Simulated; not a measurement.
# NbTe2 monolayer (2H): a soft mode frozen in, part 2 of 3

Aim: this structure of NbTe2 monolayer (2H) is to be tested for unstable modes, and one is followed downhill.

DFT PBEsol, scalar-relativistic, plane waves, PAW; PAW set soft_1.

So far, highest frequency on the path or at a solved wavevector (cm⁻¹): step 2 (response at finite wavevector) 255. Also lowest frequency on the path (cm⁻¹): step 2 -86.9.

**6. Relaxation from the frozen mode**

Starting from the lowest point found, all atoms and the cell are let go, so that strain and other modes of the same symmetry can join in.

Contents of input.yaml:

```yaml
crystal:
  lattice:
    - [3.61901281, 0.0, 0.0]
    - [0.0, 6.2683140602, 0.0]
    - [0.0, 0.0, 31.0]
  atoms:
    - { symbol: Nb, position: [0.0, 0.3397146345, 0.3225806452] }
    - { symbol: Nb, position: [0.5, 0.8269520321, 0.3225806452] }
    - { symbol: Te, position: [0.5, 0.166058628, 0.381266485] }
    - { symbol: Te, position: [1.0, 0.6672747054, 0.382768233] }
    - { symbol: Te, position: [0.5, 0.166058628, 0.2638948054] }
    - { symbol: Te, position: [1.0, 0.6672747054, 0.2623930573] }
  periodic: [true, true, false]
kpoints:
  mp_grid: { grid: [10, 6, 1] }
hamiltonian:
  xc: pbesol
  pseudopotentials: { kind: paw, paw: { folder: soft_1 }, xc_functional: pbe }
scf:
  occupations: { method: methfessel_paxton, width: 0.2 }
output:
  forces: true
  stress: true
  eigenvalues: true
  write_density: true
  write_potential: true
  elf: true
  volumetric_format: npy
relax:
  adjacent_minimum: "off"
  f_tol: 0.002
  max_steps: 120
  cell: { stress_2d_tol: 0.005 }
```

On the command line:

```bash
$ dft run input.yaml --threads 8 --pin off --max-ram 16384MiB --backend cpu --events-out ev --progress --plain --runs-dir out
```

Numbers of over 12 decimals in the logs are rounded to 6 here.

Log:

```text
[...]
Crystal: 6 atoms, lattice volume = 703.238 Å³
Basis set: ecut = 420 eV, 13635 PW (Γ), exchange–correlation on 50×90×432 points (8 copies of the dense FFT grid, shifted against one another)
Bands: 54, of which v1, the nominal top of the filled ones, is band 45 counted from 1 (44 counted from 0)
Symmetry: 4 space group operations
[...]
k-points: 24 of 60 (time reversal used)
[...]
SCF iter   1: F=—  HF=-36601.512715 eV  |F-HF|=—  |Δ(HF+E_count)|=         —  Δρ=2.36e-2  dr2=6.24e0  ethr=3.10e-3  ⟨swp⟩=16.8  Hψ=7893  notcnv=0
[...]
SCF iter  11: F=-36599.785116 eV  HF=-36599.785116 eV  |F-HF|=2.15e-8  |Δ(HF+E_count)|=   6.30e-8  S|Δr|=    0.00e0  Δρ=4.86e-7  dr2=1.65e-9  ethr=1.11e-10  ⟨swp⟩=27.8  Hψ=13397  notcnv=0
SCF 1 converged in 11 iterations: F = -36599.785116 eV  dr2 = 1.65e-9
[...]
relax step   1: F+E_penalty+E_count = -36599.78511605 eV  Δ(F+E_penalty+E_count) = +0.000e0 eV  max|allowed force component| = 1.866e-2 eV/Å  Δτ_max = 0.0000 Å  P = +0.016 N/m  Ω = 703.238 Å³  fix = [c, alpha, beta]  reactions: c +0.000 N/m  (11 SCF iters, dr2 threshold 1.00e-7 eV, accepted)
Crystal: 6 atoms, lattice volume = 704.181 Å³
[...]
iter 1 solved again at ethr=4.21e-7 eV; its pass at ethr=3.10e-3 eV (dr2=3.79e-4 eV) is discarded
[...]
SCF iter   7: F=-36599.785178 eV  HF=-36599.785178 eV  |F-HF|=8.73e-9  |Δ(HF+E_count)|=   5.28e-8  S|Δr|=    0.00e0  Δρ=5.95e-7  dr2=4.69e-9  ethr=2.42e-11  ⟨swp⟩=19.0  Hψ=12281  notcnv=0
SCF 2 converged in 7 iterations: F = -36599.785178 eV  dr2 = 4.69e-9
relax step   2: F+E_penalty+E_count = -36599.78517765 eV  Δ(F+E_penalty+E_count) = -6.160e-5 eV  max|allowed force component| = 2.906e-2 eV/Å  Δτ_max = 0.0053 Å  P = +0.046 N/m  Ω = 704.181 Å³  energy of the carried Pulay correction = -4.176e-5 eV  fix = [c, alpha, beta]  reactions: c +0.000 N/m  (7 SCF iters, dr2 threshold 2.18e-8 eV, accepted)
Crystal: 6 atoms, lattice volume = 703.947 Å³
[...]
SCF iter   6: F=-36599.785314 eV  HF=-36599.785314 eV  |F-HF|=7.67e-9  |Δ(HF+E_count)|=   4.01e-8  S|Δr|=    0.00e0  Δρ=5.73e-7  dr2=6.74e-9  ethr=5.86e-11  ⟨swp⟩=19.5  Hψ=12936  notcnv=0
SCF 3 converged in 6 iterations: F = -36599.785314 eV  dr2 = 6.74e-9
[...]
relax step   3: F+E_penalty+E_count = -36599.78531388 eV  Δ(F+E_penalty+E_count) = -1.362e-4 eV  max|allowed force component| = 7.960e-3 eV/Å  Δτ_max = 0.0025 Å  P = +0.006 N/m  Ω = 703.947 Å³  energy of the carried Pulay correction = -3.139e-5 eV  fix = [c, alpha, beta]  reactions: c +0.000 N/m  (6 SCF iters, dr2 threshold 5.28e-8 eV, accepted)
[...]
relax step   4: F+E_penalty+E_count = -36599.78531308 eV  Δ(F+E_penalty+E_count) = +8.041e-7 eV  max|allowed force component| = 6.615e-3 eV/Å  Δτ_max = 0.0018 Å  P = -0.004 N/m  Ω = 704.164 Å³  energy of the carried Pulay correction = -4.101e-5 eV  fix = [c, alpha, beta]  reactions: c +0.000 N/m  (7 SCF iters, dr2 threshold 3.96e-9 eV, accepted)
[...]
relax step   5: F+E_penalty+E_count = -36599.78532864 eV  Δ(F+E_penalty+E_count) = -1.557e-5 eV  max|allowed force component| = 2.772e-3 eV/Å  Δτ_max = 0.0037 Å  P = -0.012 N/m  Ω = 704.243 Å³  energy of the carried Pulay correction = -4.449e-5 eV  fix = [c, alpha, beta]  reactions: c +0.000 N/m  (9 SCF iters, dr2 threshold 2.73e-9 eV, accepted)
[...]
relax step   6: F+E_penalty+E_count = -36599.78534072 eV  Δ(F+E_penalty+E_count) = -1.208e-5 eV  max|allowed force component| = 1.471e-4 eV/Å  Δτ_max = 0.0005 Å  P = -0.001 N/m  Ω = 704.097 Å³  energy of the carried Pulay correction = -3.805e-5 eV  fix = [c, alpha, beta]  reactions: c +0.000 N/m  (9 SCF iters, dr2 threshold 6.18e-10 eV, accepted)
[...]
SCF iter   7: F=-36599.785376 eV  HF=-36599.785376 eV  |F-HF|=3.57e-10  |Δ(HF+E_count)|=   2.92e-9  S|Δr|=    0.00e0  Δρ=3.64e-9  dr2=2.74e-13  ethr=1.00e-12  ⟨swp⟩=9.1  Hψ=7398  notcnv=0
SCF 7 converged in 7 iterations: F = -36599.785376 eV  dr2 = 2.74e-13
relax step   7: F+E_penalty+E_count = -36599.78537601 eV  Δ(F+E_penalty+E_count) = -3.529e-5 eV  max|allowed force component| = 1.467e-4 eV/Å  Δτ_max = 0.0000 Å  P = -0.001 N/m  Ω = 704.097 Å³  fix = [c, alpha, beta]  reactions: c +0.000 N/m  stress off target by 2.27e-3 N/m on what of the cell is left free  SCF on the basis re-selected at this cell (its energy is not comparable with the rows above)  (7 SCF iters)
basis re-selected at this cell: Δ(F+E_penalty+E_count) = -3.529e-5 eV, ΔP = -0.000 N/m vs the last step (what re-selecting the basis moved, of the pressure what is left beyond the Pulay correction that the steps carried, after the strain that the cell walked since its last selection, with what the two solves' SCF thresholds leave and, on support functions, any second-order correction that the steps lacked; it is no m [...]
SCF converged after 7 iterations
[...]
Free energy (F): -36599.785376 eV
[...]
Internal energy: -36599.762807 eV  (E = F + TS)
E sigma→0 (E₀):  -36599.779734 eV
Entropy (-TS):   -0.022569 eV (-3.761 meV/atom)
Fermi energy:    -5.063857 eV
Step filling:    the computed levels leave a gap of 0.0010 eV = 0.0 smearing widths at the electron count; against every level under it full and every level over it empty, smearing changes F+E_penalty+E_count by -6.397 meV and its σ→0 estimate by -0.755 meV
[...]
--- Forces (eV/Å), atoms counted from 1 ---
  atom   1  Nb    -0.00000000     0.00002157    -0.00000000
  atom   2  Nb    -0.00000000    -0.00002515    -0.00000000
  atom   3  Te    -0.00000000    -0.00014488     0.00004267
  atom   4  Te    -0.00000000     0.00014669    -0.00007201
  atom   5  Te    -0.00000000    -0.00014488    -0.00004267
  atom   6  Te    -0.00000000     0.00014669     0.00007201
  max |Σ_I F_I| component: 3.02e-8 eV/Å
--- 2D stress c σ (N/m, compression-positive) ---
       -0.002271       0.000000       0.000000
        0.000000       0.000766       0.000000
        0.000000       0.000000       0.000000
  P = ½ c Tr σ = -0.0008 N/m
--- Band table (eV; the first three rows and the last of 24) ---
  k-point 0: bands = [... 41 lower, -5.4339, -5.4027, -5.3829, -5.2238, -4.9008, -2.8609, -2.5603, -1.9084 (-1.9084°), ... 5 higher]
  k-point 1: bands = [... 41 lower, -5.5292, -5.5148, -5.4420, -5.2780, -4.9170, -2.8639, -2.7265, -2.1911, ... 5 higher]
  k-point 2: bands = [... 41 lower, -5.8749, -5.6806, -5.5372, -5.4501, -5.0269, -3.0180, -2.8045, -2.7174, ... 5 higher]
  k-point 23: bands = [... 41 lower, -6.2631, -5.4695, -5.4014, -5.3049, -5.2207, -2.9085, -2.8123, -2.5389, ... 5 higher]
  ° read free of the cell's end (the report's vacuum.weakly_bound_levels)
--- Relaxed structure (6 steps of the walk, 6 accepted, 1 SCFs on fresh bases) ---
  F+E_penalty+E_count = -36599.78537601 eV   max|allowed force component| = 1.467e-4 eV/Å   (the final SCF, on the basis selected at the relaxed cell)
  cell:  # Å, volume = 704.0973 Å³
    - [3.613629, 0.0, 0.0]
    - [0.0, 6.285320, 0.0]
    - [0.0, 0.0, 31.0]
  atoms:
    - { symbol: Nb, position: [0, 0.340435, 0.322581] }
    - { symbol: Nb, position: [0.500000, 0.826815, 0.322581] }
    - { symbol: Te, position: [0.500000, 0.165825, 0.381125] }
    - { symbol: Te, position: [1.000000, 0.667217, 0.382775] }
    - { symbol: Te, position: [0.500000, 0.165825, 0.264036] }
    - { symbol: Te, position: [1.000000, 0.667217, 0.262387] }
```

Run time: 1.7 min. Hardware: 8 threads of Arm Neoverse V2, shared host; peak memory 2.2 GiB.

Step by step:

```csv
step,energy less that of the first step (eV),largest force component (eV/Å),volume (Å³)
1,0.0000,0.0187,703.24
2,-0.0001,0.0291,704.18
3,-0.0002,0.0080,703.95
4,-0.0002,0.0066,704.16
5,-0.0002,0.0028,704.24
6,-0.0002,0.0001,704.10
7*,-0.0003,0.0001,704.10
```

Relaxation steps marked * repeat the geometry before them on a plane-wave basis chosen anew for their cell, so energy and pressure can jump there.

Forces are held to the 4 operations that the run works with; a distortion that breaks them can't arise in this run.

```csv
cell as run,before,after,change
a (Å),3.619,3.614,-0.1 %
b (Å),6.268,6.285,+0.3 %
```

The relaxed structure:

```xyz
6
Lattice="3.6136 0.0000 0.0000 0.0000 6.2853 0.0000 0.0000 0.0000 31.0000" Properties=species:S:1:pos:R:3
Nb    0.0000    2.1397   10.0000
Nb    1.8068    5.1968   10.0000
Te    1.8068    1.0423   11.8149
Te    3.6136    4.1937   11.8660
Te    1.8068    1.0423    8.1851
Te    3.6136    4.1937    8.1340
```

Numbers from this step:

- area per atom: 3.785 Å²

Electrostatic potential energy in the bc plane at fractional x = 0.000, with atoms of Nb and Te within 0.2 Å of it. With pseudopotentials it is smooth inside the atoms' cores, unlike the true potential.

Ten even steps from '_' (-28 eV) to '@' (0 eV), each cell a mean:
```
@@@@@@@@@@@@@@@@@@@@@@@@@@@@@@@@@@
@@@@@@@@@@@@@@@@@@@@@@@@@@@@@@@@@@
@@@@@@@@@@@@@@@@@@@@@@@@@@@@@@@@@@
@@@@@@@@@@@@@@@@@@@@@@@@@@@@@@@@@@
@@@@@@@@@@@@@@@@@@@@@@@@@@@@@@@@@@
@@@@@@@@@@@@@@@@@@@@@@@@@@@@@@@@@@
@@@@@@@@@@@@@@@@@@@@@@@@@@@@@@@@@@
@@@@@@@@@@@@@@@@@@@@@@@@@@@@@@@@@@
@@@@@@@@@@@@@@@@@@@@@@@@@@@@@@@@@@
@@@@@@@@@@@@@@@@@@@@@@@@@@@@@@@@@@
@@@@@@@@@@@@@@@@@@@@@@@@@@@@@@@@@@
@@@@@@@@@@@@@@@@@@@@@@@@@@@@@@@@@@
@@@@@@@@@@@@@@@@@@@@@@@@@@@@@@@@@@
@@@@@@@@@@@@@@@@@@@@%%%%%%@@@@@@@@
@@@@@@@@@@@@@@%%**..::**==__++%%@@
@@@@%%**--::::--++++--==--++##@@@@
@@@@##==________--**##**##%%%%@@@@
@@@@@@@@%%%%%%%%**__::**==__==%%@@
@@@@@@@@@@@@@@@@%%##++==++**%%@@@@
@@@@@@@@@@@@@@@@@@@@@@@@@@@@@@@@@@
@@@@@@@@@@@@@@@@@@@@@@@@@@@@@@@@@@
@@@@@@@@@@@@@@@@@@@@@@@@@@@@@@@@@@
@@@@@@@@@@@@@@@@@@@@@@@@@@@@@@@@@@
@@@@@@@@@@@@@@@@@@@@@@@@@@@@@@@@@@
```
Columns run along b (6.3 Å; values clipped at the 3rd and 97th percentile), rows up along c (31.0 Å). Atoms in or near the plane, at fractional coordinates: Nb at (0.34, 0.32), Te at (0.67, 0.38), Te at (0.67, 0.26).

Valence density in the bc plane at fractional x = 0.000, with atoms of Nb and Te within 0.2 Å of it. It is the smooth field of the valence electrons, not physical close to the nuclei.

Ten steps, logarithmic in the rise over the least value, from '0' (0 e/Å³) to '9' (11 e/Å³), each cell a mean:
```
00000000000000000
00000000000000000
00000000000000000
00000000000000000
00000000000000000
00000000000000000
00000000000000000
00000000000000000
00000000000000000
00000000000000000
00000000000000000
00000000000000000
00000000000000000
00000000011221000
01111111358986311
11135665335653211
11146776433322211
11111122358996321
00000000124543100
00000000000000000
00000000000000000
00000000000000000
00000000000000000
00000000000000000
```
Columns run along b (6.3 Å), rows up along c (31.0 Å). Atoms in or near the plane, at fractional coordinates: Nb at (0.34, 0.32), Te at (0.67, 0.38), Te at (0.67, 0.26).

ELF in the bc plane at fractional x = 0.000, with atoms of Nb and Te within 0.2 Å of it. It is the smooth field of the valence electrons, not physical close to the nuclei.

Ten even steps from '0' (0.00) to '9' (0.77), each cell a mean:
```
00000000000000000
00000000000000000
00000000000000000
00000000000000000
00000000000000000
00000000000000000
00000000000000000
00000000000000000
00000000000000000
00000000000000000
00000000000000000
00000000000000000
00000000012221000
00000001589999620
01122125863225751
12224555555446642
22137667444445542
01222225752114651
00000002798889830
00000000135554100
00000000000000000
00000000000000000
00000000000000000
00000000000000000
```
Columns run along b (6.3 Å), rows up along c (31.0 Å). Atoms in or near the plane, at fractional coordinates: Nb at (0.34, 0.32), Te at (0.67, 0.38), Te at (0.67, 0.26).

The distorted start has space group Pmm2; the relaxation ends in Pmm2.

**7. The new phase in its own primitive cell**

The relaxed structure is symmetrised, reduced to its primitive cell and relaxed tightly, as its phonons need.

input.yaml, the sections that differ from step 6:

```yaml
crystal:
  lattice:
    - [3.613629099, 0.0, 0.0]
    - [0.0, 6.285320475, 0.0]
    - [0.0, 0.0, 31.0]
  atoms:
    - { symbol: Nb, position: [0.0, 0.3404351413, 0.3225806452] }
    - { symbol: Nb, position: [0.5, 0.8268148738, 0.3225806452] }
    - { symbol: Te, position: [0.5, 0.1658246635, 0.3811249242] }
    - { symbol: Te, position: [1.0, 0.6672169957, 0.382774551] }
    - { symbol: Te, position: [0.5, 0.1658246635, 0.2640363662] }
    - { symbol: Te, position: [1.0, 0.6672169957, 0.2623867394] }
  periodic: [true, true, false]
output:
  forces: true
  stress: true
  eigenvalues: true
relax:
  adjacent_minimum: "off"
  f_tol: 0.001
  max_steps: 60
  cell: { stress_2d_tol: 0.002 }
# kpoints, hamiltonian, scf: as in step 6
```

Log:

```text
[...]
Crystal: 6 atoms, lattice volume = 704.097 Å³
Basis set: ecut = 420 eV, 13631 PW (Γ), exchange–correlation on 50×90×432 points (8 copies of the dense FFT grid, shifted against one another)
Bands: 54, of which v1, the nominal top of the filled ones, is band 45 counted from 1 (44 counted from 0)
Symmetry: 4 space group operations
[...]
k-points: 24 of 60 (time reversal used)
[...]
cell:  # Å, volume = 704.0818 Å³
    - [3.613505, 0, 0]
    - [0, 6.285397, 0]
    - [0, 0, 31.0]
  atoms:
    - { symbol: Nb, position: [0, 0.340439, 0.3225806452] }
    - { symbol: Nb, position: [0.5, 0.826817, 0.3225806452] }
    - { symbol: Te, position: [0.5, 0.165819, 0.381126] }
    - { symbol: Te, position: [1.0, 0.667220, 0.382775] }
    - { symbol: Te, position: [0.5, 0.165819, 0.264036] }
    - { symbol: Te, position: [1.0, 0.667220, 0.262386] }
[key lines of the parts left out:]
SCF converged after 9 iterations
Free energy (F): -36599.785377 eV
Fermi energy:    -5.063821 eV
P = ½ c Tr σ = -0.0000 N/m
```

Wall time 45 s (8 threads); peak memory 2.2 GiB.

Little changed from the start: no atom moved by 0.005 Å and no cell edge by 0.1 %.

The largest force component left is 0.18 meV/Å, within the tolerances set.

[end of part 2 of 3]

[Logs are printed without paths, hosts, clocks, repeated set-up lines and the standing remarks that a program may print on its own settings, such as how far it seeks lower states.]

[Hosts, paths, dates, database ids (printed as entryN), source tags and the programs' standing remarks are cut or masked in the printed files.]
